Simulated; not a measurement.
```
! title: B2O (built on the sites of a database entry of Al2O): from the cell to its phonons
! method: DFT PBEsol, scalar-relativistic, plane waves, PAW
! program: unnamed code
! settings of one run: cutoff 420 eV, 16×16×16 k-mesh, 4×4×4 q-mesh, Methfessel-Paxton occupations, smearing width 0.15 eV
! cost: 5 runs, 3.1 min in all on 4 threads of Arm Neoverse V2, shared host (the runs of this entry)
! notes: The structure was built from a prototype and need not be the compound’s stable phase. The program’s warnings: phonon interpolation lacks quadrupole term and vibrations at or below zero. With no gap, or one that is small against the smearing, the frequencies hang on the k mesh and the smearing, most of all near Kohn anomalies. The starting cell was built on a prototype and not taken from a measurement, so the phase need not exist. These are harmonic frequencies at zero temperature: anharmonic shifts, linewidths and thermal expansion are left out.
! space group after relaxation (within 0.01 Å): Fm-3m
! volume per atom: 9.39 Å³
! electronic character: no gap on this mesh
! highest optical mode at the zone centre (no LO-TO term): -443 cm⁻¹
! lowest optical zone-centre mode: -581 cm⁻¹
! lowest mode on the q mesh (acoustic modes at Γ apart): -885 cm⁻¹
! highest frequency on the path or at a solved wavevector: 0.0 cm⁻¹
! imaginary modes on the 4×4×4 q mesh: yes
CELL_PARAMETERS angstrom
0.00000 2.41490 2.41490
2.41490 0.00000 2.41490
2.41490 2.41490 0.00000
ATOMIC_POSITIONS crystal
B 0.25000 0.25000 0.25000
B 0.75000 0.75000 0.75000
O 0.00000 0.00000 0.00000
```

[Logs are printed without paths, hosts, clocks, repeated set-up lines and the standing remarks that a program may print on its own settings, such as how far it seeks lower states.]

[Hosts, paths, dates, database ids (printed as entryN), source tags and the programs' standing remarks are cut or masked in the printed files.]
